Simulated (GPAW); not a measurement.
# Near-edge structure at the Zn K edge of Zn2P2O7 (C2/m)

Aim: the near-edge shape at the Zn K edge of Zn2P2O7 (C2/m), and what the core hole does to it.

Method: X-ray absorption from dipole matrix elements to empty bands, plane-wave PAW LDA, in GPAW 26.7.0.

## Step 1: The starting structure

It takes space group C2/m (No. 12, monoclinic). Conventional cell: a = 6.653 Å, b = 8.389 Å, c = 4.558 Å, α = 90.00°, β = 104.75°, γ = 90.00°. Zn has 6 O at 2.05 to 2.35 Å nearest. P has 4 O at 1.53 to 1.59 Å nearest. O has 1 P at 1.54 Å and 2 Zn at 2.09 Å nearest. Nearest to O lie 2 P at 1.59 Å. Nearest to O lie 1 P at 1.53 Å and 2 Zn at 2.05 to 2.35 Å. Farther neighbours and most contacts between anions are not listed.

As a file:

```xyz
11
Lattice="3.3263 -4.1943 0.0000 3.3263 4.1943 0.0000 -1.1603 0.0000 4.4084" Properties=species:S:1:pos:R:3 pbc="T T T"
Zn    2.7461   -1.5993    2.2042
Zn    2.7461    1.5993    2.2042
P     0.3748    0.0000    3.9987
P     5.1174    0.0000    0.4096
O     3.2104    0.0000    3.4703
O     0.0000    0.0000    0.0000
O     2.2818    0.0000    0.9380
O     4.8550   -1.2757    1.2215
O     0.6372   -1.2757    3.1869
O     0.6372    1.2757    3.1869
O     4.8550    1.2757    1.2215
```

## Step 2: Ground state of the crystal

A plain self-consistent run shows whether there is a gap, which decides the set-up of the core-hole run.

File scf.py:

```python
import numpy as np
from ase import Atoms
from ase.parallel import parprint, paropen
from gpaw import GPAW, PW, FermiDirac, Mixer, MixerDif, setup_paths
from gpaw.test import gen
setup_paths.insert(0, '.')
gen('Zn', name='nch1s', xcname='LDA', corehole=(1, 0, 0), write_xml=True)
from gpaw.mpi import world
world.barrier()

atoms = Atoms('Zn2P2O7',
    cell=[[3.326265, -4.194315, 0],
     [3.326265, 4.194315, 0],
     [-1.160289, 0, 4.408351]],
    scaled_positions=[[0.690655, 0.309345, 0.5],
     [0.309345, 0.690655, 0.5],
     [0.214549, 0.214549, 0.907076],
     [0.785451, 0.785451, 0.092924],
     [0.619886, 0.619886, 0.78722],
     [0, 0, 0],
     [0.380114, 0.380114, 0.21278],
     [0.930197, 0.626059, 0.277078],
     [0.373941, 0.069803, 0.722922],
     [0.069803, 0.373941, 0.722922],
     [0.626059, 0.930197, 0.277078]],
    pbc=True)
atoms.calc = calc = GPAW(legacy_gpaw=True, mode=PW(500), xc='LDA', setups={0: 'nch1s'},
    kpts={'size': (5, 5, 6), 'gamma': True}, occupations=FermiDirac(0.05),
    charge=0, mixer=Mixer(0.1, 5, 50), maxiter=150,
    convergence={'density': 0.0001}, txt='scf.txt')
energy = atoms.get_potential_energy() + calc.get_reference_energy()
ef = calc.get_fermi_level()
out = dict(energy=energy, fermi=ef, forces=atoms.get_forces().tolist())
parprint(f'all-electron energy {energy:.4f} eV, Fermi level {ef:.4f} eV')
ev = np.array([[calc.get_eigenvalues(k, s) for k in range(len(calc.get_ibz_k_points()))] for s in range(calc.get_number_of_spins())])
out['homo'], out['lumo'], out['counts'] = ev[ev < ef].max(), ev[ev > ef].min(), sorted(set((ev < ef).sum((0, 2)).tolist()))
out['filled'] = (ev[:, 0] < ef).sum(1).tolist()
import json
with paropen('out.json', 'w') as f:
    json.dump(out, f)
```

Command:

```console
> OMP_NUM_THREADS=1 mpirun -n 4 gpaw python scf.py
```

Numbers of over 12 decimals in the logs are rounded to 6 here.

The log of the run:

```text
Input parameters:
  convergence: {density: 0.0001}
  kpts: {gamma: True,
         size: (5, 5, 6)}
  maxiter: 150
  mixer: {backend: pulay,
          beta: 0.1,
          method: separate,
          nmaxold: 5,
          weight: 50}
  mode: {ecut: 500.0,
         name: pw}
  occupations: {fixmagmom: False,
                name: fermi-dirac,
                width: 0.05}
  setups: {0: nch1s}

Initialize ...

[... PAW data sets ...]

Reference energy: -130316.371501  # eV

Spin-paired calculation

[... convergence settings ...]
Symmetries present (total): 2
  [... symmetry matrices ...]

150 k-points: 5 x 5 x 6 Monkhorst-Pack grid + [0.000000,0.000000,1/12]
48 k-points in the irreducible part of the Brillouin zone
       k-points in crystal coordinates                weights
   0:     0.00000000    0.00000000    0.00000000          1/150
   1:     0.00000000    0.00000000    0.16666667          2/150
   2:     0.00000000    0.00000000    0.33333333          2/150
   3:     0.00000000    0.00000000    0.50000000          1/150
   4:     0.20000000   -0.20000000    0.00000000          2/150
   5:     0.20000000   -0.20000000    0.16666667          4/150
   6:     0.20000000   -0.20000000    0.33333333          4/150
   7:     0.20000000   -0.20000000    0.50000000          2/150
   8:     0.20000000    0.00000000   -0.33333333          4/150
   9:     0.20000000    0.00000000   -0.16666667          4/150
          ...
  47:     0.40000000    0.40000000    0.50000000          2/150

Wave functions: Plane wave expansion
  Cutoff energy: 500.000 eV
  Number of coefficients (min, max): 3102, 3137
  Pulay-stress correction: 0.000000 eV/Ang^3 (de/decut=0.000000)
  Using FFTW library
  Wavefunction extrapolation:
    Improved wavefunction reuse through dual PAW basis

Occupation numbers: Fermi-Dirac:
  width: 0.0500  # eV

Eigensolver
   Davidson(niter=2)

Densities:
  Coarse grid: 28*28*24 grid
  Fine grid: 56*56*48 grid
  Total Charge: 0.000000

Density mixing:
  Method: separate
  Backend: pulay
  Linear mixing parameter: 0.1
  old densities: 5
  Width of damping distribution: 1.1
  Damping of long wavelength oscillations: 50

[... Hamiltonian set-up ...]
Number of atoms: 11
Number of atomic orbitals: 54
Number of bands in calculation: 50
Number of valence electrons: 76
Bands to converge: occupied

... initialized

Initializing position-dependent things.

Density initialized from atomic densities
Creating initial wave functions:
  50 bands from LCAO basis set

         PO     O
         O     Zn
                    O
             OZn
        O          OP

Atomic positions and initial magnetic moments

Positions:
   0 Zn     2.746120   -1.599334    2.204175    ( 0.0000,  0.0000,  0.0000)
   1 Zn     2.746120    1.599334    2.204175    ( 0.0000,  0.0000,  0.0000)
   2 P      0.374823   -0.000000    3.998709    ( 0.0000,  0.0000,  0.0000)
   3 P      5.117418   -0.000000    0.409642    ( 0.0000,  0.0000,  0.0000)
   4 O      3.210408    0.000000    3.470342    ( 0.0000,  0.0000,  0.0000)
   5 O      0.000000    0.000000    0.000000    ( 0.0000,  0.0000,  0.0000)
   6 O      2.281833    0.000000    0.938009    ( 0.0000,  0.0000,  0.0000)
   7 O      4.855029   -1.275651    1.221457    ( 0.0000,  0.0000,  0.0000)
   8 O      0.637212   -1.275651    3.186894    ( 0.0000,  0.0000,  0.0000)
   9 O      0.637212    1.275651    3.186894    ( 0.0000,  0.0000,  0.0000)
  10 O      4.855029    1.275651    1.221457    ( 0.0000,  0.0000,  0.0000)

Unit cell:
           periodic     x           y           z      points  spacing
  1. axis:    yes    3.326265   -4.194315    0.000000    28     0.1823
  2. axis:    yes    3.326265    4.194315    0.000000    28     0.1823
  3. axis:    yes   -1.160289    0.000000    4.408351    24     0.1837

  Lengths:   5.353160   5.353160   4.558490
  Angles:   99.100011  99.100011 103.168262

Effective grid spacing dv^(1/3) = 0.1870

iter:   1   -84.404577
iter:   2   -80.786189   -0.34  -0.87
iter:   3   -76.539429   -0.57  -0.97
iter:   4   -76.612137   -1.38  -1.36
iter:   5   -76.458891   -2.08  -1.56
iter:   6   -76.421666   -3.32  -2.17
iter:   7   -76.416411   -3.52  -2.42
iter:   8   -76.416203c  -4.23  -2.76
iter:   9   -76.416344c  -3.86  -2.92
iter:  10   -76.415028c  -4.53  -2.94
iter:  11   -76.414994c  -5.16  -3.32
iter:  12   -76.414952c  -5.97  -3.51
iter:  13   -76.414943c  -6.39  -3.64
iter:  14   -76.414939c  -7.19  -4.12c
iter:  15   -76.414938c  -7.09  -4.24c
iter:  16   -76.414938c  -8.47c -4.76c

Converged after 16 iterations.

Dipole moment: (0.000000, 0.000000, -0.000000) |e|*Ang

Energy contributions relative to reference atoms: (reference = -130316.371501)

Kinetic:        +63.141976
Potential:      -50.619071
External:        +0.000000
XC:             -88.835633
Entropy (-ST):   -0.000000
Local:           -0.102210
SIC:             +0.000000
--------------------------
Free energy:    -76.414938
Extrapolated:   -76.414938

Showing only first 2 kpts
 Kpt  Band  Eigenvalues  Occupancy
  0    36      2.43675    2.00000
  0    37      2.65240    2.00000
  0    38      6.65559    0.00000
  0    39      9.72712    0.00000

  1    36      2.50289    2.00000
  1    37      2.68277    2.00000
  1    38      7.11703    0.00000
  1    39      9.69103    0.00000

Fermi level: 4.28239

Gap: 3.500 eV
Transition (v -> c):
  (s=0, k=3, n=37, [0.00, 0.00, 0.50]) -> (s=0, k=0, n=38, [0.00, 0.00, 0.00])
Direct/indirect transitions are different
Direct gap: 4.003 eV
Transition at: (s=0, k=0, n=37, [0.00, 0.00, 0.00])

Forces in eV/Ang:
  0 Zn    0.00000    0.07302    0.00000
  1 Zn    0.00000   -0.07302    0.00000
  2 P    -0.03806   -0.00000    0.01277
  3 P     0.03806   -0.00000   -0.01277
  4 O    -0.23892    0.00000   -0.43470
  5 O     0.00000    0.00000    0.00000
  6 O     0.23892    0.00000    0.43470
  7 O     0.10190   -0.29910    0.27598
  8 O    -0.10190   -0.29910   -0.27598
  9 O    -0.10190    0.29910   -0.27598
 10 O     0.10190    0.29910    0.27598
Scalar-relativistic atomic LDA calculation for Zn (Zinc, Z=30)
Core hole in 1s state (1s occupation: 2.0)
600 radial gridpoints.
|------------------------------------------------|
|------------------------------------------------|
[... the atom generator's iteration count ...]

Energy contributions:
-------------------------
Kinetic:    +1820.136505
XC:           -68.759408
Potential:  -3544.299429
-------------------------
Total:      -1792.922333

state      eigenvalue         ekin         rmax
-----------------------------------------------
1s^2.0 :  -349.206168   449.580746        0.033
2s^2.0 :   -42.473795    85.129008        0.190
2p^6.0 :   -36.877768    83.147768        0.152
3s^2.0 :    -4.724967    18.930386        0.589
3p^6.0 :    -3.060180    16.736648        0.592
3d^10.0:    -0.383140    11.061255        0.564
4s^2.0 :    -0.228494     1.468588        2.078
4p^0.0 :    -0.045217     0.573191        3.031
-----------------------------------------------
(units: Bohr and Hartree)

Generating PAW setup
Kinetic energy of the core from tauc = 1724.019189
Cutoffs:
rc(s)=2.430
rc(p)=2.400
rc(d)=2.230
rc(vbar)=2.260
rc(comp)=2.200
rc(nct)=2.430

Kinetic energy of the core states: 1706.586777
Charge: 0.0
Core electrons: 18.0
Valence electrons: 12.0
Pseudo-core charge: 0.107007
Shape function alpha=2.066
Pseudo-electron charge 3.914685
state    eigenvalue         norm
--------------------------------
4s(2) :    -0.228494     1.130383
*s    :     0.771506
4p(0) :    -0.045217     1.008310
*p    :     0.954783
3d(10):    -0.383140     0.154691
*d    :     0.616860
--------------------------------

Diagonalizing with gridspacing h=0.050

state   all-electron     PAW
-------------------------------
4s:      -0.228494    -0.228671
4p:      -0.045217    -0.045275
3d:      -0.383140    -0.383726
*f:                    0.072913
-------------------------------
all-electron energy -130392.7864 eV, Fermi level 4.2824 eV
```

It took 42 s on 4 MPI ranks of Arm Neoverse V2, shared host; peak memory 0.27 GiB.

The mesh shows a gap of 3.50 eV, so the hole is first treated in a charged cell, without the excited electron.

## Step 3: Spectrum without a core hole, Zn atom 1

Without a hole the spectrum is the empty density of states of the right symmetry on the absorber, weighted by matrix elements. It needs only the small cell and serves as the baseline. The data set with a hole of occupation 0 only carries the core orbital.

The absorber has 2 O at 2.05 Å, 2 O at 2.09 Å and 2 O at 2.35 Å (6-fold, site symmetry 2).

File xas.py:

```python
import numpy as np
from ase import Atoms
from ase.parallel import parprint, paropen
from gpaw import GPAW, PW, FermiDirac, Mixer, MixerDif, setup_paths
from gpaw.test import gen
setup_paths.insert(0, '.')
gen('Zn', name='nch1s', xcname='LDA', corehole=(1, 0, 0), write_xml=True)
from gpaw.mpi import world
world.barrier()

atoms = Atoms('Zn2P2O7',
    cell=[[3.326265, -4.194315, 0],
     [3.326265, 4.194315, 0],
     [-1.160289, 0, 4.408351]],
    scaled_positions=[[0.690655, 0.309345, 0.5],
     [0.309345, 0.690655, 0.5],
     [0.214549, 0.214549, 0.907076],
     [0.785451, 0.785451, 0.092924],
     [0.619886, 0.619886, 0.78722],
     [0, 0, 0],
     [0.380114, 0.380114, 0.21278],
     [0.930197, 0.626059, 0.277078],
     [0.373941, 0.069803, 0.722922],
     [0.069803, 0.373941, 0.722922],
     [0.626059, 0.930197, 0.277078]],
    pbc=True)
atoms.calc = calc = GPAW(legacy_gpaw=True, mode=PW(500), xc='LDA', setups={0: 'nch1s'},
    kpts={'size': (5, 5, 6), 'gamma': True}, occupations=FermiDirac(0.02),
    charge=0, mixer=Mixer(0.1, 5, 50), maxiter=150,
    convergence={'density': 0.0001}, txt='scf.txt')
energy = atoms.get_potential_energy() + calc.get_reference_energy()
ef = calc.get_fermi_level()
out = dict(energy=energy, fermi=ef, forces=atoms.get_forces().tolist())
parprint(f'all-electron energy {energy:.4f} eV, Fermi level {ef:.4f} eV')
ev = np.array([[calc.get_eigenvalues(k, s) for k in range(len(calc.get_ibz_k_points()))] for s in range(calc.get_number_of_spins())])
out['homo'], out['lumo'], out['counts'] = ev[ev < ef].max(), ev[ev > ef].min(), sorted(set((ev < ef).sum((0, 2)).tolist()))
out['filled'] = (ev[:, 0] < ef).sum(1).tolist()

from ase.units import Ha
from gpaw.xas import dipole_matrix_elements
nb = int(calc.get_number_of_electrons() / 2) + 76
top, nb = nb, nb + 8 + nb // 12
nscf = calc.fixed_density(kpts={'size': (4, 4, 4), 'gamma': True}, nbands=nb,
    convergence={'bands': top, 'eigenstates': 1e-5}, maxiter=60, txt='nscf.txt')
cell = atoms.cell.array
ops = [cell.T @ U.T @ np.linalg.inv(cell.T) for U in nscf.wfs.kd.symmetry.op_scc]
filled = [38]  # bands filled in the ground state, by spin
E = np.arange(-25, 34, 0.1)
fwhm = np.interp(E, [4, 25], [1.67, 3.5])
Y, X, zero, highest = 0, 0, 1e9, 1e9
for spin in range(nscf.get_number_of_spins()):
    wfs = nscf.wfs
    A = dipole_matrix_elements(wfs.setups[0])
    eps = np.zeros((wfs.kd.nibzkpts, nb))
    d = np.zeros((3, A.shape[1], wfs.kd.nibzkpts, nb), complex)
    for kpt in wfs.kpt_u:
        if kpt.s == spin and 0 in kpt.P_ani:
            eps[kpt.k] = kpt.eps_n * Ha
            d[:, :, kpt.k] = (kpt.weight * wfs.nspins / 2) ** 0.5 * np.inner(A, kpt.P_ani[0])
    world.sum(eps)
    world.sum(d)
    T = np.einsum('amkn,bmkn->abkn', d, d.conj()).real
    T = sum(np.einsum('ai,ijkn,bj->abkn', R, T, R) for R in ops) / len(ops)
    empty = np.ones_like(eps, bool) & (np.arange(nb) >= filled[spin])
    zero, highest = min(zero, eps[empty].min()), min(highest, eps[:, top - 1].min())
    lines = [(eps, T, empty)] if spin == 0 else lines + [(eps, T, empty)]
for eps, T, empty in lines:
    f = np.einsum('aakn->akn', T).reshape(3, -1)
    x = eps.ravel() - zero
    w = np.interp(x, E, fwhm) / 2.35482
    g = np.exp(-0.5 * ((E[:, None] - x) / w) ** 2) / (w * (2 * np.pi) ** 0.5)
    Y = Y + (f * empty.ravel()) @ g.T
    X = X + (f * ~empty.ravel()) @ g.T
out.update(E=E.round(2).tolist(), xas=Y.tolist(), xes=X.tolist(), zero=zero, valid=highest - zero, nk=len(eps), nb=nb)
for i in range(0, len(E), 10):
    parprint(f'{E[i]:7.2f}', *(f'{v:10.3e}' for v in Y[:, i]))
import json
with paropen('out.json', 'w') as f:
    json.dump(out, f)
```

Command:

```console
> OMP_NUM_THREADS=1 mpirun -n 4 gpaw python xas.py
```

The log of the run:

```text
Input parameters:
  convergence: {density: 0.0001}
  kpts: {gamma: True,
         size: (5, 5, 6)}
  maxiter: 150
  mixer: {backend: pulay,
          beta: 0.1,
          method: separate,
          nmaxold: 5,
          weight: 50}
  mode: {ecut: 500.0,
         name: pw}
  occupations: {fixmagmom: False,
                name: fermi-dirac,
                width: 0.02}
  setups: {0: nch1s}

Initialize ...

[...]
*d    :     0.616860
--------------------------------

Diagonalizing with gridspacing h=0.050

state   all-electron     PAW
-------------------------------
4s:      -0.228494    -0.228671
4p:      -0.045217    -0.045275
3d:      -0.383140    -0.383726
*f:                    0.072913
-------------------------------
all-electron energy -130392.7864 eV, Fermi level 4.0824 eV
[...]
32.00  1.569e-07  9.771e-08  1.154e-07
  33.00  1.578e-07  8.980e-08  1.213e-07
[key lines of the parts left out:]
Converged after 16 iterations.
Dipole moment: (0.000000, 0.000000, -0.000000) |e|*Ang
Free energy:    -76.414938
Fermi level: 4.08239
```

The job ended after 80 s (4 MPI ranks; peak memory 0.38 GiB).

The Zn K spectrum, Zn atom 1, no core hole (energy from the lowest empty level; intensity scaled to a mean of 1 over the first 20 eV; polarised curves are means over the symmetry-equivalent atoms):

| E (eV) | isotropic | ε ∥ x | ε ∥ y | ε ∥ z |
| --- | --- | --- | --- | --- |
| -2.0 | 0.00 | 0.00 | 0.00 | 0.00 |
| -1.5 | 0.00 | 0.00 | 0.00 | 0.00 |
| -1.0 | 0.00 | 0.00 | 0.00 | 0.00 |
| -0.5 | 0.00 | 0.00 | 0.00 | 0.00 |
| 0.0 | 0.00 | 0.00 | 0.00 | 0.00 |
| 0.5 | 0.01 | 0.01 | 0.01 | 0.01 |
| 1.0 | 0.01 | 0.01 | 0.02 | 0.01 |
| 1.5 | 0.03 | 0.03 | 0.04 | 0.02 |
| 2.0 | 0.05 | 0.05 | 0.06 | 0.05 |
| 2.5 | 0.11 | 0.11 | 0.08 | 0.15 |
| 3.0 | 0.25 | 0.25 | 0.12 | 0.37 |
| 3.5 | 0.48 | 0.48 | 0.24 | 0.73 |
| 4.0 | 0.78 | 0.76 | 0.44 | 1.14 |
| 4.5 | 1.04 | 1.01 | 0.64 | 1.47 |
| 5.0 | 1.18 | 1.18 | 0.77 | 1.61 |
| 5.5 | 1.21 | 1.22 | 0.84 | 1.57 |
| 6.0 | 1.20 | 1.22 | 0.91 | 1.48 |
| 6.5 | 1.22 | 1.27 | 1.02 | 1.38 |
| 7.0 | 1.27 | 1.41 | 1.15 | 1.25 |
| 7.5 | 1.33 | 1.62 | 1.28 | 1.09 |
| 8.0 | 1.43 | 1.91 | 1.42 | 0.96 |
| 8.5 | 1.57 | 2.21 | 1.58 | 0.91 |
| 9.0 | 1.72 | 2.44 | 1.74 | 0.97 |
| 9.5 | 1.83 | 2.46 | 1.86 | 1.18 |
| 10.0 | 1.87 | 2.25 | 1.93 | 1.44 |
| 10.5 | 1.84 | 1.92 | 1.92 | 1.68 |
| 11.0 | 1.74 | 1.58 | 1.83 | 1.80 |
| 11.5 | 1.59 | 1.31 | 1.69 | 1.78 |
| 12.0 | 1.43 | 1.10 | 1.54 | 1.64 |
| 12.5 | 1.26 | 0.92 | 1.42 | 1.45 |
| 13.0 | 1.14 | 0.77 | 1.37 | 1.28 |
| 13.5 | 1.06 | 0.66 | 1.35 | 1.17 |
| 14.0 | 1.01 | 0.60 | 1.33 | 1.10 |
| 14.5 | 0.96 | 0.58 | 1.28 | 1.03 |
| 15.0 | 0.91 | 0.59 | 1.21 | 0.93 |
| 15.5 | 0.87 | 0.64 | 1.14 | 0.84 |
| 16.0 | 0.86 | 0.72 | 1.08 | 0.77 |
| 16.5 | 0.86 | 0.82 | 1.04 | 0.73 |
| 17.0 | 0.88 | 0.91 | 1.00 | 0.73 |
| 17.5 | 0.90 | 0.97 | 0.97 | 0.75 |
| 18.0 | 0.90 | 0.99 | 0.93 | 0.77 |
| 18.5 | 0.88 | 0.96 | 0.89 | 0.79 |
| 19.0 | 0.85 | 0.90 | 0.85 | 0.80 |
| 19.5 | 0.82 | 0.83 | 0.82 | 0.81 |
| 20.0 | 0.79 | 0.76 | 0.80 | 0.81 |
| 20.5 | 0.77 | 0.70 | 0.80 | 0.81 |
| 21.0 | 0.76 | 0.65 | 0.80 | 0.82 |
| 21.5 | 0.76 | 0.62 | 0.82 | 0.84 |
| 22.0 | 0.77 | 0.60 | 0.84 | 0.86 |
| 22.5 | 0.77 | 0.58 | 0.86 | 0.87 |
| 23.0 | 0.77 | 0.57 | 0.87 | 0.87 |
| 23.5 | 0.76 | 0.57 | 0.86 | 0.84 |
| 24.0 | 0.73 | 0.56 | 0.83 | 0.81 |
| 24.5 | 0.71 | 0.55 | 0.80 | 0.77 |
| 25.0 | 0.69 | 0.55 | 0.77 | 0.74 |
| 25.5 | 0.67 | 0.55 | 0.75 | 0.72 |
| 26.0 | 0.67 | 0.56 | 0.73 | 0.72 |
| 26.5 | 0.67 | 0.57 | 0.72 | 0.73 |
| 27.0 | 0.68 | 0.58 | 0.71 | 0.76 |
| 27.5 | 0.69 | 0.60 | 0.69 | 0.78 |
| 28.0 | 0.70 | 0.63 | 0.68 | 0.80 |
| 28.5 | 0.71 | 0.66 | 0.67 | 0.80 |
| 29.0 | 0.71 | 0.70 | 0.66 | 0.79 |
| 29.5 | 0.71 | 0.74 | 0.64 | 0.76 |
| 30.0 | 0.71 | 0.77 | 0.63 | 0.73 |
| 30.5 | 0.70 | 0.80 | 0.61 | 0.69 |
| 31.0 | 0.69 | 0.83 | 0.58 | 0.66 |

Main maxima below 30 eV (height): 10.0 eV (1.87), 17.8 eV (0.90) and 29.2 eV (0.72). A K edge sees empty p states on the absorber.

The same matrix elements for filled bands give the Zn K emission of Zn atom 1 (ground-state approximation; energy from the lowest empty level, largest value 1):

| E (eV) | emission |
| --- | --- |
| -24.00 | 0.02 |
| -23.25 | 0.03 |
| -22.50 | 0.05 |
| -21.75 | 0.12 |
| -21.00 | 0.13 |
| -20.25 | 0.05 |
| -19.50 | 0.01 |
| -18.75 | 0.00 |
| -18.00 | 0.00 |
| -17.25 | 0.00 |
| -16.50 | 0.00 |
| -15.75 | 0.00 |
| -15.00 | 0.02 |
| -14.25 | 0.03 |
| -13.50 | 0.02 |
| -12.75 | 0.03 |
| -12.00 | 0.12 |
| -11.25 | 0.28 |
| -10.50 | 0.39 |
| -9.75 | 0.47 |
| -9.00 | 0.54 |
| -8.25 | 0.72 |
| -7.50 | 0.94 |
| -6.75 | 0.99 |
| -6.00 | 0.87 |
| -5.25 | 0.70 |
| -4.50 | 0.50 |
| -3.75 | 0.25 |
| -3.00 | 0.06 |
| -2.25 | 0.01 |
| -1.50 | 0.00 |
| -0.75 | 0.00 |
| 0.00 | 0.00 |
| 0.75 | 0.00 |
| 1.50 | 0.00 |
| 2.25 | 0.00 |
| 3.00 | 0.00 |

Emission maxima: -21.4 eV (0.14) and -7.0 eV (1.00).

(Part 1 of 3 ends here.)

[Banner, clock and machine lines of the logs are left out without a mark of their own.]

[Logs are printed without paths, hosts, clocks, repeated set-up lines and the standing remarks that a program may print on its own settings, such as how far it seeks lower states.]

[Hosts, paths, dates, database ids (printed as entryN), source tags and the programs' standing remarks are cut or masked in the printed files.]

[Lists of maxima count a maximum above −3 eV only where it reaches 4 % of the highest in the window and stands out from its surroundings by 2 % of it (1.5 % where it reaches 55 %); shoulders and weaker maxima are passed over, and of the rest the first, up to two pre-edge ones and the few strongest are named.]
